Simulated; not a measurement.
# linear Na chain: period, moment and channels by functional, part 2 of 3

Aim: how far do the period, the moment and the conductance of the linear Na chain depend on the functional, the datasets and spin-orbit coupling, and at what cost?

DFT PBE, plane waves, PAW; relaxation of a chain's period (the session's first sound run).

So far. Step 2 (Relaxation of atoms and period, level PBE, cutoff 420 …): The cell's length comes to 3.316 Å with no moment.

### 3. The wire at its relaxed period, level PBE, functional PBE

This step: DFT PBE, plane waves, PAW; channels and complex bands of a perfect chain.

At the relaxed period the Bloch states of the perfect chain are found at each energy: those that move forward count the open channels, and those that decay describe how a disturbance dies away inside the wire itself. An energy step of 0.035 eV is under the 0.039 eV that the program asks for its thermal average at 300 K.

input.yaml

```yaml
crystal:
  lattice:
    - [12.0, 0.0, 0.0]
    - [0.0, 12.0, 0.0]
    - [0.0, 0.0, 3.3158182489]
  atoms:
    - { symbol: Na, position: [0.5, 0.5, 0.0] }
kpoints:
  mp_grid: { grid: [1, 1, 25] }
  band_path: { path: ["Γ", Z], npoints: 60 }
scf:
  occupations: { method: fermi_dirac, width: 0.05 }
hamiltonian:
  xc: pbe
output:
  transmission:
    e_range: [-2, 2]
    de: 0.035
    kmesh: [1, 1]
    reduced_basis: true
    leads: [[0, 0]]
  dos: { projected: true, e_range: [-6, 4] }
  write_potential: true
  write_density: true
  volumetric_format: npy
  elf: true
```

Run with:

```console
$ dft run input.yaml --threads 4 --pin off --max-ram 16384MiB --backend cpu --events-out ev --progress --plain --runs-dir out
```

Numbers of over 12 decimals in the logs are rounded to 6 here.

Output:

```text
[...]
Crystal: 1 atoms, lattice volume = 477.478 Å³
Basis set: ecut = 420 eV, 9339 PW (Γ)
Bands: 9, of which v1, the nominal top of the filled ones, is band 5 counted from 1 (4 counted from 0)
Symmetry: 16 space group operations
[...]
k-points: 13 of 25
[...]
SCF iter   1: F=—  HF=-1485.820672 eV  |F-HF|=—  |Δ(HF+E_count)|=         —  Δρ=1.52e-4  dr2=7.52e-4  ethr=1.77e-3  ⟨swp⟩=6.8  Hψ=942  notcnv=0
[...]
SCF iter   6: F=-1485.822448 eV  HF=-1485.822448 eV  |F-HF|=4.83e-9  |Δ(HF+E_count)|=   9.92e-7  Δρ=2.20e-7  dr2=2.50e-10  ethr=6.27e-10  ⟨swp⟩=4.2  Hψ=550  notcnv=0
SCF 1 converged in 6 iterations: F = -1485.822448 eV  dr2 = 2.50e-10
[...]
NSCF: frozen V_eff on 61 k-points
transmission: 5 of 30 steps passed
transmission: 10 of 30 steps passed
[...]
transmission: 30 of 30 steps passed
WARN: The output density's exchange-correlation potential varies sharply where the density is thin. Do not read a vacuum level from v_tot or v_xc, or from such a field of the output density. On a cell that repeats whose density bears no net charge and no dipole along the vacuum's axis use v_es (v_loc + v_h of the components); under efield.dipole_correction with no amplitude use v_es + v_field, which holds any externa [...]
SCF converged after 6 iterations
Free energy (F): -1485.822448 eV
[...]
Internal energy: -1485.817302 eV  (E = F + TS)
E sigma→0 (E₀):  -1485.819875 eV
Entropy (-TS):   -0.005146 eV (-5.146 meV/atom)
Fermi energy:    -2.610365 eV
[...]
--- Band table (eV; the first three rows and the last of 13) ---
[...]
--- Transmission ---
  basis      : 1265 plane waves across, 5 finite elements along
  points     : 1, standing for a mesh of 1 x 1
  filling    : by the input's occupations and mesh, since the crystals that have channels conduct as metals do. If one of these is a semiconductor, that mesh has misplaced its level
  energies   : 115 from -2.000000 to 1.990000 eV about the Fermi level, 0.035000 eV apart; the leads are filled to 0.000000 eV, and channels, transmission and decay are at -0.005000 eV
  crystal 0  : Na1, at the sites [0, 0], period 3.3158 Å: whole cells are its period
    offset         : up to 0.0000 Å between an atom of the period and one for which it stands
    filled         : 14.8 meV under the level at which it is neutral
    channels       : 1.000000e0 a spin
    conductance    : 5.3806e13 S/m² at 300 K; may be off by some 0.0 % by where its bands' edges are placed, 0.0 % from the distance to neutral
```

It took 47 s on 4 threads of Arm Neoverse V1, shared host; peak memory 0.95 GiB; 2.5 min of CPU time.

The column dr2 measures how far the density is from self-consistency, as an energy; F and HF (Harris–Foulkes) agree once it is small.

Numbers from this step:

* energy at zero smearing: -1485.8199 eV
* channels at the energy nearest the Fermi level, one spin: 1
* conductance of the lead as this run defines it: 1.0000 G₀
* band gap: 0 eV

The open channels of the lead, one spin by energy, zero at the Fermi level:

| energy (eV) | open channels of the lead, one spin |
| --- | --- |
| -0.915 | 0 |
| -0.810 | 1 |
| -0.705 | 1 |
| -0.600 | 1 |
| -0.495 | 1 |
| -0.390 | 1 |
| -0.285 | 1 |
| -0.215 | 1 |
| -0.110 | 1 |
| -0.005 | 1 |
| 0.100 | 1 |
| 0.205 | 1 |
| 0.310 | 1 |
| 0.415 | 1 |
| 0.485 | 1 |
| 0.590 | 1 |
| 0.695 | 1 |
| 0.800 | 1 |
| 0.905 | 1 |
| 1.010 | 1 |
| 1.115 | 1 |
| 1.185 | 1 |
| 1.290 | 1 |
| 1.395 | 1 |
| 1.500 | 1 |
| 1.605 | 3 |
| 1.710 | 3 |
| 1.815 | 3 |
| 1.885 | 3 |

The slowest values at each energy, most degenerate partners merged, listed up to 1.5 1/Å. Im kz of the slowest decaying states against energy, zero at the Fermi level:

| energy (eV) | decay 1 (Å⁻¹) | decay 2 (Å⁻¹) | decay 3 (Å⁻¹) | decay 4 (Å⁻¹) |
| --- | --- | --- | --- | --- |
| -2.000 | 0.537 | 0.988 | 1.08 | 1.15 |
| -1.790 | 0.486 | 0.958 | 1.06 | 1.12 |
| -1.615 | 0.439 | 0.933 | 1.04 | 1.10 |
| -1.405 | 0.374 | 0.902 | 1.01 | 1.08 |
| -1.195 | 0.294 | 0.870 | 0.984 | 1.05 |
| -0.985 | 0.182 | 0.837 | 0.956 | 1.02 |
| -0.810 | 0.808 | 0.932 | 1.00 | 1.07 |
| -0.600 | 0.772 | 0.903 | 0.974 | 1.05 |
| -0.390 | 0.734 | 0.872 | 0.945 | 1.02 |
| -0.215 | 0.701 | 0.846 | 0.920 | 0.998 |
| -0.005 | 0.659 | 0.813 | 0.890 | 0.970 |
| 0.205 | 0.615 | 0.779 | 0.858 | 0.941 |
| 0.415 | 0.566 | 0.744 | 0.825 | 0.911 |
| 0.590 | 0.523 | 0.712 | 0.797 | 0.885 |
| 0.800 | 0.465 | 0.673 | 0.762 | 0.854 |
| 1.010 | 0.400 | 0.631 | 0.725 | 0.821 |
| 1.185 | 0.335 | 0.594 | 0.692 | 0.792 |
| 1.395 | 0.236 | 0.546 | 0.651 | 0.757 |
| 1.605 | 0.493 | 0.607 | 0.719 | 0.777 |
| 1.815 | 0.434 | 0.560 | 0.68 | 0.741 |

The electronic bands at the labelled points (eV, zero at the Fermi level):

| point | band 5 | band 6 | band 7 | band 8 |
| --- | --- | --- | --- | --- |
| Γ | -0.85 | 1.60 | 1.60 | 2.54 |
| halfway | 0.01 | 2.43 | 2.43 | 3.38 |
| Z | 2.16 | 3.01 | 4.89 | 4.89 |

The electronic bands as a text plot (rows in eV, shown from -0.9 to 3.0 only):

```
    2.9 |                 ****             ***
    2.8 |            *****               **
    2.6 |************                 ***
    2.4 |                           **
    2.3 |                        ***
    2.1 |                    ****                             ***
    2.0 |                ****                               **
    1.8 |           *****                                 **
    1.6 |***********                                    **
    1.5 |                                             **
    1.3 |                                            *
    1.2 |                                          **
    1.0 |                                         *
    0.8 |                                       **
    0.7 |                                    ***
    0.5 |                                  **
    0.4 |                                **
    0.2 |                             ***
    0.0 |                           **
   -0.1 |                        ***
   -0.3 |                     ***
   -0.5 |                 ****
   -0.6 |            *****
   -0.8 |************
         Γ                                                      Z
```

Electrostatic potential energy in the ca plane at fractional y = 0.500, with atoms of Na within 0.2 Å of it. With pseudopotentials it is smooth inside the atoms' cores, unlike the true potential.

Values in eV, 24 rows by 14 columns, each cell a mean:
```
  0   0   0   0   0   0   0   0   0   0   0   0   0   0
  0   0   0   0   0   0   0   0   0   0   0   0   0   0
  0   0   0   0   0   0   0   0   0   0   0   0   0   0
  0   0   0   0   0   0   0   0   0   0   0   0   0   0
  0   0   0   0   0   0   0   0   0   0   0   0   0   0
  0   0   0   0   0   0   0   0   0   0   0   0   0   0
  0   0   0   0   0   0   0   0   0   0   0   0   0   0
  0   0   0   0   0   0   0   0   0   0   0   0   0   0
 -1  -1  -1  -1  -1   0   0   0   0   0  -1  -1  -1  -1
 -5  -4  -4  -3  -2  -1  -1  -1  -1  -1  -2  -3  -4  -4
-20 -18 -12  -7  -4  -3  -2  -2  -2  -3  -5  -8 -13 -18
-26 -26 -25 -15  -7  -4  -3  -2  -3  -4  -8 -17 -25 -26
-26 -25 -21 -12  -6  -3  -2  -2  -2  -4  -7 -14 -22 -25
-12 -11  -8  -5  -3  -2  -1  -1  -2  -2  -4  -5  -8 -11
 -3  -3  -2  -2  -1  -1  -1   0  -1  -1  -1  -2  -2  -3
 -1  -1  -1   0   0   0   0   0   0   0   0  -1  -1  -1
  0   0   0   0   0   0   0   0   0   0   0   0   0   0
  0   0   0   0   0   0   0   0   0   0   0   0   0   0
  0   0   0   0   0   0   0   0   0   0   0   0   0   0
  0   0   0   0   0   0   0   0   0   0   0   0   0   0
  0   0   0   0   0   0   0   0   0   0   0   0   0   0
  0   0   0   0   0   0   0   0   0   0   0   0   0   0
  0   0   0   0   0   0   0   0   0   0   0   0   0   0
  0   0   0   0   0   0   0   0   0   0   0   0   0   0
```
Columns run along c (3.3 Å; values clipped at the 3rd and 97th percentile), rows up along a (12.0 Å). Atoms in or near the plane, at fractional coordinates: Na at (0.00, 0.50).

ELF in the ca plane at fractional y = 0.500, with atoms of Na within 0.2 Å of it. It is the smooth field of the valence electrons, not physical close to the nuclei.

Ten even steps from '0' (0.00) to '9' (0.95), each cell a mean:
```
00000000000000000
00000000000000000
00000000000000000
00000000000000000
11111111111111111
44444444444444444
66777777777777776
77788899999988877
23346899999986433
00001258998521000
55420014884100245
24563002662003654
45652002772002565
33210026996200123
00112589999852110
55678899999988765
77788888888888877
55666666666666665
33333333333333333
11111111111111111
00000000000000000
00000000000000000
00000000000000000
00000000000000000
```
Columns run along c (3.3 Å), rows up along a (12.0 Å). Atoms in or near the plane, at fractional coordinates: Na at (0.00, 0.50).

Valence density in the ca plane at fractional y = 0.500, with atoms of Na within 0.2 Å of it. It is the smooth field of the valence electrons, not physical close to the nuclei.

Ten steps, logarithmic in the rise over the least value, from '0' (0 e/Å³) to '9' (17 e/Å³), each cell a mean:
```
00000000000000000
00000000000000000
00000000000000000
00000000000000000
00000000000000000
00000000000000000
00000000000000000
00000000000000000
00000000000000000
00000000000000000
65421000000001245
99852100000012589
98741000000001478
32110000000000112
00000000000000000
00000000000000000
00000000000000000
00000000000000000
00000000000000000
00000000000000000
00000000000000000
00000000000000000
00000000000000000
00000000000000000
```
Columns run along c (3.3 Å), rows up along a (12.0 Å). Atoms in or near the plane, at fractional coordinates: Na at (0.00, 0.50).

By hand: the program gives 5.3806 × 10^13 S/m² over the cell's cross-section of 144.00 Å² = 1.440 × 10^-18 m², so one cell conducts 7.748 × 10^-5 S. Divided by G0 = 2e²/h = 7.748 × 10^-5 S this is 1.00 G0, a resistance of 12.9 kΩ.

At the computed energy nearest the Fermi level there are 1 channel a spin, and the thermal average gives 1.000 G₀.

### 4. Relaxing the period

This step: DFT LDA, plane waves, PAW; relaxation of a chain's period.

The relaxation is repeated under another functional. LDA has no gradient terms and tends to overbind, so it marks the short end of the likely bond lengths.

input.yaml

```yaml
crystal:
  lattice:
    - [12.0, 0.0, 0.0]
    - [0.0, 12.0, 0.0]
    - [0.0, 0.0, 3.0876]
  atoms:
    - { symbol: Na, position: [0.5, 0.5, 0.0], spin: 0.5 }
magnetization:
  spin_polarized: true
kpoints:
  mp_grid: { grid: [1, 1, 26] }
scf:
  occupations: { method: fermi_dirac, width: 0.05 }
hamiltonian:
  xc: lda
relax:
  cell: { fix: [a, b, alpha, beta, gamma] }
  max_steps: 60
```

Output:

```text
[...]
Crystal: 1 atoms, lattice volume = 444.614 Å³
Basis set: ecut = 420 eV, 8691 PW (Γ)
Bands: 9, of which v1, the nominal top of the filled ones, is band 5 counted from 1 (4 counted from 0)
Symmetry: 16 space group operations
[...]
k-points: 14 of 26
[...]
Starting moments: Σ|m| = 0.5 μB on 1 of 1 site
[...]
-0.003012       0.000000       0.000000
        0.000000      -0.003012       0.000000
        0.000000       0.000000       0.009944
  P = ⅓ Tr σ = 0.0013 GPa (0.013 kbar)
--- Relaxed structure (3 steps of the walk, 3 accepted, 1 SCFs on fresh bases) ---
[...]
cell:  # Å, volume = 461.2031 Å³
    - [12.0, 0.0, 0.0]
    - [0.0, 12.0, 0.0]
    - [0.0, 0.0, 3.202800]
  atoms:
    - { symbol: Na, position: [0.5, 0.5, 0.0] }
[key lines of the parts left out:]
SCF converged after 8 iterations
Magnetization: 0.0000 μB (4.5000 up, 4.5000 down)
Free energy (F): -1465.932971 eV
Fermi energy:    -2.690212 eV
```

Run time: 7.6 s. Hardware: 4 threads; peak memory 0.54 GiB; 28 s of CPU time.

Relaxation path:

| step | energy less that of the first step (eV) | largest force component (eV/Å) | pressure (GPa) | volume (Å³) |
| --- | --- | --- | --- | --- |
| 1 | 0.0000 | 0.0000 | 0.03 | 444.61 |
| 2 | -0.0009 | 0.0000 | 0.03 | 446.02 |
| 3 | -0.0058 | 0.0000 | 0.00 | 461.20 |
| 4* | -0.0058 | 0.0000 | 0.00 | 461.20 |

Relaxation steps marked * repeat the geometry before them on a plane-wave basis chosen anew for their cell, so energy and pressure can jump there.

| cell as run | before | after | change |
| --- | --- | --- | --- |
| c (Å) | 3.088 | 3.203 | +3.7 % |

The relaxed structure:

```xyz
1
Lattice="12.0000 0.0000 0.0000 0.0000 12.0000 0.0000 0.0000 0.0000 3.2028" Properties=species:S:1:pos:R:3
Na    6.0000    6.0000    0.0000
```

The cell's length comes to 3.203 Å, -3.4 % against the first run, with no moment.

The cell grew by 3.7 % in its periodic edges.

### 5. The wire at its relaxed period, level LDA, functional LDA

This step: DFT LDA, plane waves, PAW; channels and complex bands of a perfect chain.

The channels are counted again under LDA, at the period that it gave.

input.yaml

```yaml
crystal:
  lattice:
    - [12.0, 0.0, 0.0]
    - [0.0, 12.0, 0.0]
    - [0.0, 0.0, 3.2027996375]
  atoms:
    - { symbol: Na, position: [0.5, 0.5, 0.0] }
kpoints:
  mp_grid: { grid: [1, 1, 25] }
  band_path: { path: ["Γ", Z], npoints: 60 }
scf:
  occupations: { method: fermi_dirac, width: 0.05 }
hamiltonian:
  xc: lda
output:
  transmission:
    e_range: [-2, 2]
    de: 0.035
    kmesh: [1, 1]
    reduced_basis: true
    leads: [[0, 0]]
  dos: { projected: true, e_range: [-6, 4] }
```

Output:

```text
[...]
Crystal: 1 atoms, lattice volume = 461.203 Å³
Basis set: ecut = 420 eV, 9035 PW (Γ)
Bands: 9, of which v1, the nominal top of the filled ones, is band 5 counted from 1 (4 counted from 0)
Symmetry: 16 space group operations
[...]
k-points: 13 of 25
[...]
Fermi energy:    -2.713983 eV
[...]
--- Band table (eV; the first three rows and the last of 13) ---
[...]
--- Transmission ---
  basis      : 1265 plane waves across, 4 finite elements along
  points     : 1, standing for a mesh of 1 x 1
[...]
crystal 0  : Na1, at the sites [0, 0], period 3.2028 Å: whole cells are its period
[...]
filled         : 19.0 meV under the level at which it is neutral
    channels       : 1.000000e0 a spin
[...]
[key lines of the parts left out:]
SCF converged after 6 iterations
Free energy (F): -1465.932495 eV
```

Run time: 28 s. Hardware: 4 threads; peak memory 0.85 GiB.

At the computed energy nearest the Fermi level there are 1 channel a spin, and the thermal average gives 1.000 G₀.

### 6. Relaxation of atoms and period

This step: DFT PBEsol, plane waves, PAW; relaxation of a chain's period.

The relaxation is repeated under another functional. PBEsol weakens PBE's gradient terms and usually lands between LDA and PBE.

input.yaml

```yaml
crystal:
  lattice:
    - [12.0, 0.0, 0.0]
    - [0.0, 12.0, 0.0]
    - [0.0, 0.0, 3.0876]
  atoms:
    - { symbol: Na, position: [0.5, 0.5, 0.0], spin: 0.5 }
magnetization:
  spin_polarized: true
kpoints:
  mp_grid: { grid: [1, 1, 26] }
scf:
  occupations: { method: fermi_dirac, width: 0.05 }
hamiltonian:
  xc: pbesol
relax:
  cell: { fix: [a, b, alpha, beta, gamma] }
  max_steps: 60
```

Output:

```text
[...]
Crystal: 1 atoms, lattice volume = 444.614 Å³
Basis set: ecut = 420 eV, 8691 PW (Γ), exchange–correlation on 162×162×48 points (8 copies of the dense FFT grid, shifted against one another)
Bands: 9, of which v1, the nominal top of the filled ones, is band 5 counted from 1 (4 counted from 0)
Symmetry: 16 space group operations
[...]
-0.003346       0.000000       0.000000
        0.000000      -0.003346       0.000000
        0.000000       0.000000       0.008730
  P = ⅓ Tr σ = 0.0007 GPa (0.007 kbar)
--- Relaxed structure (4 steps of the walk, 4 accepted, 1 SCFs on fresh bases) ---
[...]
cell:  # Å, volume = 476.4545 Å³
    - [12.0, 0.0, 0.0]
    - [0.0, 12.0, 0.0]
    - [0.0, 0.0, 3.308712]
  atoms:
    - { symbol: Na, position: [0.5, 0.5, 0.0] }
[key lines of the parts left out:]
SCF converged after 12 iterations
Magnetization: -0.0000 μB (4.5000 up, 4.5000 down)
Free energy (F): -1475.210600 eV
Fermi energy:    -2.580113 eV
```

It took 11 s on 4 threads; peak memory 0.63 GiB.

The steps of the relaxation:

| step | energy less that of the first step (eV) | largest force component (eV/Å) | pressure (GPa) | volume (Å³) |
| --- | --- | --- | --- | --- |
| 1 | 0.0000 | 0.0000 | 0.06 | 444.61 |
| 2 | -0.0028 | 0.0000 | 0.06 | 447.14 |
| 3 | -0.0171 | 0.0000 | 0.01 | 468.78 |
| 4 | -0.0183 | 0.0000 | 0.00 | 476.45 |
| 5* | -0.0184 | 0.0000 | 0.00 | 476.45 |

Relaxation steps marked * repeat the geometry before them on a plane-wave basis chosen anew for their cell, so energy and pressure can jump there.

| cell as run | before | after | change |
| --- | --- | --- | --- |
| c (Å) | 3.088 | 3.309 | +7.2 % |

Final coordinates:

```xyz
1
Lattice="12.0000 0.0000 0.0000 0.0000 12.0000 0.0000 0.0000 0.0000 3.3087" Properties=species:S:1:pos:R:3
Na    6.0000    6.0000    0.0000
```

The cell's length comes to 3.309 Å, -0.2 % against the first run, with no moment.

The cell grew by 7.2 % in its periodic edges.

### 7. Bands of the perfect wire, level PBEsol, functional PBEsol

This step: DFT PBEsol, plane waves, PAW; channels and complex bands of a perfect chain.

The channels are counted again under PBEsol, at the period that it gave.

input.yaml

```yaml
crystal:
  lattice:
    - [12.0, 0.0, 0.0]
    - [0.0, 12.0, 0.0]
    - [0.0, 0.0, 3.3087121278]
  atoms:
    - { symbol: Na, position: [0.5, 0.5, 0.0] }
kpoints:
  mp_grid: { grid: [1, 1, 25] }
  band_path: { path: ["Γ", Z], npoints: 60 }
scf:
  occupations: { method: fermi_dirac, width: 0.05 }
hamiltonian:
  xc: pbesol
output:
  transmission:
    e_range: [-2, 2]
    de: 0.035
    kmesh: [1, 1]
    reduced_basis: true
    leads: [[0, 0]]
  dos: { projected: true, e_range: [-6, 4] }
```

Output:

```text
[...]
Crystal: 1 atoms, lattice volume = 476.455 Å³
Basis set: ecut = 420 eV, 9323 PW (Γ)
Bands: 9, of which v1, the nominal top of the filled ones, is band 5 counted from 1 (4 counted from 0)
Symmetry: 16 space group operations
[...]
k-points: 13 of 25
[...]
Fermi energy:    -2.599468 eV
[...]
--- Band table (eV; the first three rows and the last of 13) ---
[...]
--- Transmission ---
  basis      : 1265 plane waves across, 5 finite elements along
  points     : 1, standing for a mesh of 1 x 1
[...]
crystal 0  : Na1, at the sites [0, 0], period 3.3087 Å: whole cells are its period
[...]
filled         : 14.9 meV under the level at which it is neutral
    channels       : 1.000000e0 a spin
[...]
[key lines of the parts left out:]
SCF converged after 6 iterations
Free energy (F): -1475.210285 eV
```

Elapsed: 49 s, on 4 threads; peak memory 0.96 GiB; 2.5 min of CPU time.

At the computed energy nearest the Fermi level there are 1 channel a spin, and the thermal average gives 1.000 G₀.

### 8. Comparing the runs

Times are for 4 threads of Arm Neoverse V1, shared host. The runs compared:

| no. | level | conductance of the lead as this run defines it (G₀) | time | memory (GiB) |
| --- | --- | --- | --- | --- |
| 1 | PBE | 1.0000 | 47 s | 0.95 |
| 2 | LDA | 1.0000 | 28 s | 0.85 |
| 3 | PBEsol | 1.0000 | 49 s | 0.96 |

The runs together. Table of open channels of the lead by energy, zero at the Fermi level:

| energy (eV) | PBE = PBEsol | LDA |
| --- | --- | --- |
| -0.985 | 0 | 0 |
| -0.810 | 1 | 1 |
| -0.600 | 1 | 1 |
| -0.390 | 1 | 1 |
| -0.215 | 1 | 1 |
| -0.005 | 1 | 1 |
| 0.205 | 1 | 1 |
| 0.415 | 1 | 1 |
| 0.590 | 1 | 1 |
| 0.800 | 1 | 1 |
| 1.010 | 1 | 1 |
| 1.185 | 1 | 1 |
| 1.395 | 1 | 1 |
| 1.605 | 3 | 3 |
| 1.815 | 3 | 3 |

(Continued in part 3 of 3.)

[Logs are printed without paths, hosts, clocks, repeated set-up lines and the standing remarks that a program may print on its own settings, such as how far it seeks lower states.]

[Hosts, paths, dates, database ids (printed as entryN), source tags and the programs' standing remarks are cut or masked in the printed files.]
